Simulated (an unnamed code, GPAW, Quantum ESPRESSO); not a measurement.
# Photoemission of the MXene Zr3N2 with OH ends, part 5 of 9

What would XPS and angle-resolved spectra of the MXene Zr3N2 with OH ends look like?

unnamed code, Quantum ESPRESSO 7.5 and GPAW 26.7.0; DFT, PBE, plane-wave PAW, default files, scalar-relativistic (the session's first sound run).

So far, work function, upper face (eV): step 2 (relaxing the atoms, PBE) 2.34; step 3 (layer-resolved bands, DOS and potential, PBE) 2.34; step 5 (Quantum ESPRESSO: planar potential) 2.35.

### Step 6. Projected DOS and spectra

Level of this step: DFT, PBE, plane waves, ultrasoft GBRV pseudopotentials, scalar-relativistic (Quantum ESPRESSO).

projwfc.x splits the states by atom and shell, which the spectra need, since each shell has its own cross section.

File projwfc.in:

```
&projwfc
  prefix = 'pes'
  outdir = './tmp'
  filpdos = 'pes'
  ngauss = 0
  degauss = 0.01102
  DeltaE = 0.05
  Emin = -25.01
  Emax = 16.99
/
```

Command:

```
$ OMP_NUM_THREADS=1 mpirun -n 8 projwfc.x -in projwfc.in > projwfc.out
```

Log:

```text
[banner, memory and clock lines left out]
Program PROJWFC v.7.5 starts

          URL

     ./tmp/pes.save/

     IMPORTANT: XC functional enforced from input :
     Exchange-correlation= PBE
                           (   1   4   3   4   0   0   0)
     Any further DFT definition will be discarded
     Please, verify this is what you really want

     Check: negative core charge=   -0.000001

     negative rho (up, down):  1.868E-01 0.000E+00

     Gaussian broadening (read from input): ngauss,degauss=   0    0.011020

     Calling projwave ....
     one sub-group per band group will be used

     linear algebra parallelized on   4 procs

  Problem Sizes
  natomwfc =           57
  nx       =           29
  nbnd     =           39
  nkstot   =           19
  npwx     =          832
  nkb      =          100

     Atomic states used for projection
     (read from pseudopotential files):

     state #   1: atom   1 (H  ), wfc  1 (l=0 m= 1)
     state #   2: atom   2 (O  ), wfc  1 (l=0 m= 1)
     state #   3: atom   2 (O  ), wfc  2 (l=1 m= 1)
     state #   4: atom   2 (O  ), wfc  2 (l=1 m= 2)
     state #   5: atom   2 (O  ), wfc  2 (l=1 m= 3)
     state #   6: atom   3 (Zr ), wfc  1 (l=0 m= 1)
     state #   7: atom   3 (Zr ), wfc  2 (l=1 m= 1)
     state #   8: atom   3 (Zr ), wfc  2 (l=1 m= 2)
     state #   9: atom   3 (Zr ), wfc  2 (l=1 m= 3)
     state #  10: atom   3 (Zr ), wfc  3 (l=2 m= 1)
     state #  11: atom   3 (Zr ), wfc  3 (l=2 m= 2)
     state #  12: atom   3 (Zr ), wfc  3 (l=2 m= 3)
     state #  13: atom   3 (Zr ), wfc  3 (l=2 m= 4)
     state #  14: atom   3 (Zr ), wfc  3 (l=2 m= 5)
     state #  15: atom   3 (Zr ), wfc  4 (l=0 m= 1)
     state #  16: atom   3 (Zr ), wfc  5 (l=1 m= 1)
     state #  17: atom   3 (Zr ), wfc  5 (l=1 m= 2)
     state #  18: atom   3 (Zr ), wfc  5 (l=1 m= 3)
     state #  19: atom   4 (N  ), wfc  1 (l=0 m= 1)
     state #  20: atom   4 (N  ), wfc  2 (l=1 m= 1)
     state #  21: atom   4 (N  ), wfc  2 (l=1 m= 2)
     state #  22: atom   4 (N  ), wfc  2 (l=1 m= 3)
     state #  23: atom   5 (Zr ), wfc  1 (l=0 m= 1)
     state #  24: atom   5 (Zr ), wfc  2 (l=1 m= 1)
     state #  25: atom   5 (Zr ), wfc  2 (l=1 m= 2)
[...]
state #  36: atom   6 (N  ), wfc  1 (l=0 m= 1)
     state #  37: atom   6 (N  ), wfc  2 (l=1 m= 1)
     state #  38: atom   6 (N  ), wfc  2 (l=1 m= 2)
     state #  39: atom   6 (N  ), wfc  2 (l=1 m= 3)
[...]
state #  45: atom   7 (Zr ), wfc  3 (l=2 m= 2)
     state #  46: atom   7 (Zr ), wfc  3 (l=2 m= 3)
     state #  47: atom   7 (Zr ), wfc  3 (l=2 m= 4)
     state #  48: atom   7 (Zr ), wfc  3 (l=2 m= 5)
     state #  49: atom   7 (Zr ), wfc  4 (l=0 m= 1)
     state #  50: atom   7 (Zr ), wfc  5 (l=1 m= 1)
     state #  51: atom   7 (Zr ), wfc  5 (l=1 m= 2)
     state #  52: atom   7 (Zr ), wfc  5 (l=1 m= 3)
     state #  53: atom   8 (O  ), wfc  1 (l=0 m= 1)
     state #  54: atom   8 (O  ), wfc  2 (l=1 m= 1)
     state #  55: atom   8 (O  ), wfc  2 (l=1 m= 2)
     state #  56: atom   8 (O  ), wfc  2 (l=1 m= 3)
     state #  57: atom   9 (H  ), wfc  1 (l=0 m= 1)

 k =   0.0000000000  0.0000000000  0.0000000000
==== e(   1) =   -44.92113 eV ====
     psi = 0.454*[#   6]+0.454*[#  40]+0.033*[#  32]+0.017*[#  23]+0.010*[#  15]
          +0.010*[#  49]+0.003*[#  27]+0.003*[#  10]+0.003*[#  44]+0.003*[#  20]
          +0.003*[#  37]+0.001*[#   3]+0.001*[#  54]
    |psi|^2 = 1.000
==== e(   2) =   -44.91243 eV ====
     psi = 0.421*[#   6]+0.421*[#  40]+0.140*[#  33]+0.003*[#  10]+0.003*[#  20]
          +0.003*[#  37]+0.003*[#  44]+0.001*[#  16]+0.001*[#  50]+0.001*[#   3]
          +0.001*[#  54]
    |psi|^2 = 1.000
==== e(   3) =   -44.47324 eV ====
     psi = 0.834*[#  23]+0.048*[#  16]+0.048*[#  50]+0.012*[#  15]+0.012*[#  49]
          +0.010*[#   6]+0.010*[#  40]+0.008*[#  27]+0.006*[#  20]+0.006*[#  37]
          +0.003*[#  10]+0.003*[#  44]
    |psi|^2 = 1.000
==== e(   4) =   -23.50679 eV ====
     psi = 0.326*[#   7]+0.326*[#  41]+0.255*[#  24]+0.026*[#  33]+0.012*[#  16]
          +0.012*[#  50]+0.011*[#  19]+0.011*[#  36]+0.007*[#   2]+0.007*[#  53]

    |psi|^2 = 1.000
==== e(   5) =   -23.23434 eV ====
     psi = 0.460*[#   7]+0.460*[#  41]+0.017*[#  32]+0.011*[#  16]+0.011*[#  50]
          +0.010*[#   2]+0.010*[#  53]+0.005*[#  19]+0.005*[#  36]+0.002*[#   1]
          +0.002*[#  57]+0.001*[#  23]+0.001*[#  27]
    |psi|^2 = 1.000
==== e(   6) =   -22.67159 eV ====
     psi = 0.237*[#   8]+0.237*[#   9]+0.237*[#  42]+0.237*[#  43]+0.009*[#  17]
          +0.009*[#  18]+0.009*[#  51]+0.009*[#  52]+0.006*[#  25]+0.006*[#  26]

    |psi|^2 = 1.000
==== e(   7) =   -22.67159 eV ====
     psi = 0.237*[#   8]+0.237*[#   9]+0.237*[#  42]+0.237*[#  43]+0.009*[#  17]
          +0.009*[#  18]+0.009*[#  51]+0.009*[#  52]+0.006*[#  25]+0.006*[#  26]

    |psi|^2 = 1.000
==== e(   8) =   -22.66749 eV ====
     psi = 0.239*[#   8]+0.239*[#   9]+0.239*[#  42]+0.239*[#  43]+0.009*[#  17]
          +0.009*[#  18]+0.009*[#  51]+0.009*[#  52]
    |psi|^2 = 1.000
==== e(   9) =   -22.66749 eV ====
     psi = 0.239*[#   8]+0.239*[#   9]+0.239*[#  42]+0.239*[#  43]+0.009*[#  17]
          +0.009*[#  18]+0.009*[#  51]+0.009*[#  52]
    |psi|^2 = 1.000
==== e(  10) =   -22.49051 eV ====
     psi = 0.667*[#  24]+0.137*[#   7]+0.137*[#  41]+0.016*[#  15]+0.016*[#  49]
          +0.004*[#   2]+0.004*[#  53]+0.003*[#  20]+0.003*[#  37]+0.002*[#  16]
          +0.002*[#  50]+0.002*[#   1]+0.002*[#  57]+0.001*[#  19]+0.001*[#  36]

    |psi|^2 = 1.000
==== e(  11) =   -22.22780 eV ====
     psi = 0.472*[#  25]+0.472*[#  26]+0.019*[#  34]+0.019*[#  35]+0.002*[#   8]
          +0.002*[#   9]+0.002*[#  42]+0.002*[#  43]+0.002*[#  21]+0.002*[#  22]
          +0.002*[#  38]+0.002*[#  39]
    |psi|^2 = 1.000
==== e(  12) =   -22.22780 eV ====
     psi = 0.472*[#  25]+0.472*[#  26]+0.019*[#  34]+0.019*[#  35]+0.002*[#   8]
          +0.002*[#   9]+0.002*[#  42]+0.002*[#  43]+0.002*[#  21]+0.002*[#  22]
          +0.002*[#  38]+0.002*[#  39]
    |psi|^2 = 1.000
==== e(  13) =   -17.03089 eV ====
     psi = 0.343*[#   2]+0.343*[#  53]+0.060*[#   1]+0.060*[#  57]+0.045*[#  15]
          +0.045*[#  49]+0.021*[#  16]+0.021*[#  50]+0.015*[#   7]+0.015*[#  41]
          +0.009*[#   3]+0.009*[#  54]+0.003*[#  32]+0.002*[#   6]+0.002*[#  40]

    |psi|^2 = 0.996
==== e(  14) =   -17.02278 eV ====
     psi = 0.341*[#   2]+0.341*[#  53]+0.058*[#   1]+0.058*[#  57]+0.036*[#  15]
          +0.036*[#  49]+0.029*[#  16]+0.029*[#  50]+0.015*[#   7]+0.015*[#  41]
          +0.012*[#  33]+0.010*[#   3]+0.010*[#  54]+0.003*[#   6]+0.003*[#  40]
          +0.002*[#  24]
    |psi|^2 = 0.996
==== e(  15) =   -10.87873 eV ====
[...]
+0.002*[#  51]+0.002*[#  52]+0.001*[#  25]+0.001*[#  26]
[...]
+0.002*[#  40]+0.002*[#  54]+0.001*[#  19]+0.001*[#  36]
[...]
+0.002*[#  56]
[...]
+0.002*[#  56]
[...]
+0.002*[#  15]+0.002*[#  49]+0.001*[#  24]
[...]
+0.002*[#  40]
[...]
+0.004*[#  36]
[...]
+0.001*[#   5]+0.001*[#  55]+0.001*[#  56]
[...]
+0.001*[#   5]+0.001*[#  55]+0.001*[#  56]
[...]
+0.002*[#   3]+0.002*[#  54]+0.001*[#   6]+0.001*[#  40]
[...]
+0.001*[#  40]
[...]
k =   0.0000000000  0.0962250449  0.0000000000
[...]
+0.002*[#  10]+0.002*[#  44]+0.001*[#   3]+0.001*[#  54]
[...]
+0.002*[#  44]+0.001*[#  16]+0.001*[#  50]
[...]
+0.001*[#  18]+0.001*[#  51]+0.001*[#  52]
[...]
+0.001*[#  35]
[...]
+0.002*[#  53]+0.002*[#  25]+0.002*[#  26]
[...]
+0.003*[#  25]+0.003*[#  26]+0.002*[#  32]
[...]
+0.001*[#  38]+0.001*[#  39]
[...]
+0.003*[#  16]+0.003*[#  50]+0.003*[#   2]+0.003*[#  53]
[...]
+0.002*[#  38]+0.002*[#  39]
[...]
+0.004*[#  52]+0.002*[#   6]+0.002*[#  40]+0.002*[#  32]
[...]
+0.001*[#  12]+0.001*[#  45]+0.001*[#  46]
[...]
+0.001*[#  52]
[...]
+0.001*[#  11]+0.001*[#  12]+0.001*[#  45]+0.001*[#  46]
[...]
+0.003*[#   6]+0.003*[#  40]+0.003*[#  34]+0.003*[#  35]
[...]
+0.015*[#  46]
[...]
+0.001*[#   2]+0.001*[#  53]
[...]
+0.001*[#  45]+0.001*[#  46]
[...]
+0.001*[#  17]+0.001*[#  18]+0.001*[#  51]+0.001*[#  52]
[...]
+0.001*[#  26]
[...]
+0.002*[#  52]+0.001*[#  25]+0.001*[#  26]
[...]
+0.001*[#   2]+0.001*[#  15]+0.001*[#  49]+0.001*[#  53]
[...]
+0.002*[#  54]+0.001*[#  23]+0.001*[#   4]+0.001*[#   5]
[...]
+0.002*[#  55]+0.002*[#  56]
[...]
+0.004*[#  56]+0.003*[#  34]+0.003*[#  35]
[...]
k =   0.0000000000  0.1924500898  0.0000000000
[...]
+0.002*[#  18]+0.002*[#  44]+0.002*[#  51]+0.002*[#  52]
[...]
+0.001*[#  21]+0.001*[#  22]+0.001*[#  38]+0.001*[#  39]
[...]
+0.001*[#  22]+0.001*[#  38]+0.001*[#  39]+0.001*[#   1]
[...]
+0.002*[#  21]+0.002*[#  22]+0.002*[#  38]+0.002*[#  39]
[...]
+0.001*[#  38]+0.001*[#  39]
[...]
+0.001*[#  44]+0.001*[#  53]
[...]
+0.002*[#  38]+0.002*[#  39]
[...]
+0.002*[#  45]+0.002*[#  46]
[...]
+0.001*[#   1]+0.001*[#  57]
[...]
+0.001*[#  34]+0.001*[#  35]
[...]
+0.001*[#  42]+0.001*[#  43]
[...]
k =   0.0000000000  0.2886751346  0.0000000000
[...]
k =   0.0000000000  0.3849001795  0.0000000000
[...]
+0.001*[#  46]
[...]
+0.001*[#  56]
[...]
+0.001*[#  37]
[...]
+0.002*[#   9]+0.002*[#  42]+0.002*[#  43]
[...]
+0.001*[#  19]+0.001*[#  30]+0.001*[#  31]+0.001*[#  36]
[...]
+0.001*[#  40]
[...]
+0.003*[#  39]+0.001*[#  34]+0.001*[#  35]
[...]
+0.012*[#  56]
[...]
+0.007*[
[... cut ...]
) =    -1.16955 eV ====
[...]
+0.001*[#  26]
[...]
+0.002*[#  43]+0.001*[#  25]+0.001*[#  26]+0.001*[#   6]
[...]
+0.002*[#   6]+0.002*[#  40]
[...]
+0.002*[#  43]+0.002*[#   3]+0.002*[#  54]
[...]
+0.002*[#  37]+0.001*[#  32]
[...]
+0.002*[#  36]+0.002*[#  54]
[...]
+0.002*[#  19]+0.002*[#  32]+0.002*[#  36]
[...]
+0.002*[#  16]+0.002*[#  50]
[...]
+0.001*[#  19]+0.001*[#  36]
[...]
+0.002*[#   6]+0.002*[#  40]+0.002*[#  54]
[...]
+0.001*[#  49]
[...]
+0.002*[#  20]+0.002*[#  37]+0.002*[#  19]+0.002*[#  36]
[...]
+0.002*[#  17]+0.002*[#  18]+0.002*[#  51]+0.002*[#  52]
[...]
+0.001*[#  18]+0.001*[#  51]+0.001*[#  52]
[...]
k =   0.1666666667  0.5773502692  0.0000000000
[...]
+0.001*[#   5]+0.001*[#  55]+0.001*[#  56]
[...]
+0.001*[#   4]+0.001*[#   5]
[...]
+0.002*[#  35]+0.002*[#  45]+0.002*[#  46]+0.001*[#  27]
[...]
+0.002*[#  20]+0.002*[#  37]
[...]
+0.002*[#  28]+0.002*[#  29]+0.002*[#  41]
[...]
+0.001*[#  29]
    |psi|^2 = 1.000
==== e(   9) =   -22.96568 eV ====
     psi = 0.380*[#   7]+0.380*[#  41]+0.047*[#   8]+0.047*[#   9]+0.047*[#  42]
[...]
|psi|^2 = 1.000
==== e(  10) =   -22.73817 eV ====
     psi = 0.239*[#  25]+0.239*[#  26]+0.184*[#   7]+0.184*[#  41]+0.071*[#  24]
[...]
+0.001*[#   2]+0.001*[#  53]
    |psi|^2 = 1.000
==== e(  11) =   -22.48619 eV ====
     psi = 0.433*[#  25]+0.433*[#  26]+0.020*[#   7]+0.020*[#  41]+0.013*[#   8]
[...]
|psi|^2 = 1.000
==== e(  12) =   -22.46292 eV ====
     psi = 0.793*[#  24]+0.037*[#   7]+0.037*[#  41]+0.019*[#   8]+0.019*[#   9]
[...]
+0.001*[#  17]+0.001*[#  18]+0.001*[#  51]+0.001*[#  52]
    |psi|^2 = 1.000
==== e(  13) =   -16.85093 eV ====
     psi = 0.365*[#   2]+0.365*[#  53]+0.068*[#   1]+0.068*[#  57]+0.011*[#   3]
[...]
+0.004*[#  47]+0.004*[#  48]+0.001*[#  15]+0.001*[#  49]
    |psi|^2 = 0.995
==== e(  14) =   -16.84944 eV ====
     psi = 0.365*[#   2]+0.365*[#  53]+0.068*[#   1]+0.068*[#  57]+0.011*[#   3]
[...]
+0.004*[#  47]+0.004*[#  48]+0.001*[#  15]+0.001*[#  49]
    |psi|^2 = 0.995
==== e(  15) =   -10.36628 eV ====
     psi = 0.321*[#  19]+0.321*[#  36]+0.048*[#  28]+0.048*[#  29]+0.024*[#  30]
[...]
+0.011*[#  17]+0.011*[#  18]+0.011*[#  51]+0.011*[#  52]+0.010*[#  13]
          +0.010*[#  14]+0.010*[#  47]+0.010*[#  48]+0.006*[#   8]+0.006*[#   9]
          +0.006*[#  42]+0.006*[#  43]+0.005*[#  32]+0.005*[#  34]+0.005*[#  35]
          +0.003*[#  25]+0.003*[#  26]+0.002*[#  23]+0.002*[#  15]+0.002*[#  49]

    |psi|^2 = 0.999
==== e(  16) =    -9.87510 eV ====
     psi = 0.331*[#  19]+0.331*[#  36]+0.033*[#  34]+0.033*[#  35]+0.018*[#  11]
          +0.018*[#  12]+0.018*[#  45]+0.018*[#  46]+0.015*[#  25]+0.015*[#  26]
          +0.012*[#  17]+0.012*[#  18]+0.012*[#  51]+0.012*[#  52]+0.011*[#  13]
          +0.011*[#  14]+0.011*[#  47]+0.011*[#  48]+0.011*[#  28]+0.011*[#  29]
          +0.006*[#   8]+0.006*[#   9]+0.006*[#  42]+0.006*[#  43]+0.005*[#  30]
          +0.005*[#  31]+0.004*[#  33]+0.002*[#  24]+0.001*[#  15]+0.00
```

Numbers from this step:

```
share of occupied states in no projected shell : 0.0033 of the occupied states in the window
DOS at the Fermi level                         : 2.123 states/eV/cell
```

Simulated valence spectra by photon energy, shown to 13 eV, since a deeper line would dwarf them at some energies; the 100 % can be that line's tail at the edge; this run's widths, added to any smearing of the DOS itself: Gaussian 0.3 eV, Lorentzian 0.2 eV plus 0.08 an eV of depth. Intensity against binding energy, zero at the Fermi level; values in % of the maximum within 13 eV:

| binding energy (eV) | 21.2 eV | 60 eV | 1486.7 eV | 5414.7 eV |
| --- | --- | --- | --- | --- |
| -1.0 | 1.91 | 1.01 | 4.77 | 7.95 |
| -0.5 | 3.79 | 1.47 | 8.31 | 11.4 |
| 0.0 | 23.8 | 5.58 | 46.9 | 48.6 |
| 0.5 | 49.9 | 9.63 | 93.3 | 86.4 |
| 1.0 | 23.8 | 5.09 | 45.2 | 43.3 |
| 1.5 | 22.8 | 4.98 | 43.2 | 41.4 |
| 2.0 | 19.7 | 4.99 | 36.8 | 36.0 |
| 2.5 | 17.6 | 5.31 | 32.1 | 32.2 |
| 3.0 | 13.3 | 5.87 | 22.5 | 24.5 |
| 3.5 | 13.0 | 9.08 | 16.8 | 20.3 |
| 4.0 | 28.8 | 21.5 | 29.2 | 31.9 |
| 4.5 | 63.3 | 44.4 | 63.2 | 63.6 |
| 5.0 | 97.2 | 69.6 | 97.3 | 96.8 |
| 5.5 | 86.1 | 74.9 | 85.5 | 87.3 |
| 6.0 | 84.0 | 98.3 | 80.2 | 83.2 |
| 6.5 | 68.9 | 82.0 | 69.1 | 79.3 |
| 7.0 | 49.8 | 60.2 | 53.1 | 66.7 |
| 7.5 | 27.7 | 33.0 | 32.1 | 43.5 |
| 8.0 | 13.6 | 16.4 | 18.0 | 27.3 |
| 8.5 | 9.61 | 12.6 | 14.0 | 23.0 |
| 9.0 | 11.5 | 16.6 | 15.8 | 25.4 |
| 9.5 | 21.8 | 33.7 | 25.3 | 36.8 |
| 10.0 | 29.5 | 46.4 | 32.7 | 46.1 |
| 10.5 | 15.8 | 24.8 | 21.0 | 33.4 |
| 11.0 | 7.11 | 11.1 | 13.8 | 25.8 |
| 11.5 | - | 6.30 | 11.9 | 24.4 |
| 12.0 | - | 4.33 | 11.9 | 25.4 |
| 12.5 | - | 3.43 | 13.0 | 28.1 |

Maxima picked by a test of local sharpness, so broad peaks and shoulders can be missing; peaks within 0.45 eV of a curve's cut are left out. Valence peaks, by row:

| photon energy (eV) | binding energy (eV) | height (% of the maximum within 13 eV) | main shell | its share (%) |
| --- | --- | --- | --- | --- |
| 21.2 | 9.903 | 30.23 | O 2p | 70.35 |
| 21.2 | 6.053 | 84.39 | O 2p | 47.61 |
| 21.2 | 5.153 | 100 | N 2p | 45.65 |
| 21.2 | 1.503 | 22.9 | Zr 4d | 87.26 |
| 21.2 | 0.4533 | 50.96 | Zr 4d | 87.89 |
| 60 | 27.9 | 18.89 | Zr 4p | 90.34 |
| 60 | 21.9 | 13.82 | O 2s | 81.55 |
| 60 | 15.15 | 9.14 | N 2s | 80.07 |
| 60 | 9.903 | 47.54 | O 2p | 92.08 |
| 60 | 6.103 | 100 | O 2p | 83.26 |
| 60 | 0.4033 | 9.914 | N 2p | 35.92 |
| 1487 | 27.9 | 827.1 | Zr 4p | 99.09 |
| 1487 | 21.95 | 115.2 | O 2s | 64.2 |
| 1487 | 15.15 | 73.15 | N 2s | 65.55 |
| 1487 | 9.903 | 33.24 | Zr 4d | 28.42 |
| 1487 | 6.053 | 80.61 | Zr 4d | 63.17 |
| 1487 | 5.153 | 100 | Zr 4d | 74.85 |
| 1487 | 1.503 | 43.43 | Zr 4d | 90.99 |
| 1487 | 0.4533 | 95.34 | Zr 4d | 92.08 |
| 5415 | 27.9 | 2481 | Zr 4p | 99.46 |
| 5415 | 22.05 | 246.8 | O 2s | 50.59 |
| 5415 | 15.2 | 129.7 | N 2s | 59.54 |
| 5415 | 9.953 | 46.53 | O 2s | 28.58 |
| 5415 | 6.153 | 84.6 | Zr 4d | 49.13 |
| 5415 | 5.153 | 100 | Zr 4d | 62.16 |
| 5415 | 1.503 | 41.57 | Zr 4d | 78.89 |
| 5415 | 0.4033 | 89.05 | Zr 4d | 81.18 |

Spectra as before, but with a recipe of its own (widths, and in some runs the light), which changes peak heights and what is resolved: Gaussian 0.3 eV, Lorentzian 0.2 eV plus 0.08 times the binding energy, linear light, analyser at 54.7°, emission 45° from the normal, Fermi edge at 300 K; some photon energies differ too.

(Part 5 of 9 ends here.)

[Logs are printed without paths, hosts, clocks, repeated set-up lines and the standing remarks that a program may print on its own settings, such as how far it seeks lower states.]

[Hosts, paths, dates, database ids (printed as entryN), source tags and the programs' standing remarks are cut or masked in the printed files.]

[Maps of the electrostatic potential energy from the unnamed code leave out the sawtooth potential of an applied field or a dipole correction, so their vacuum need not be flat; work functions include it.]
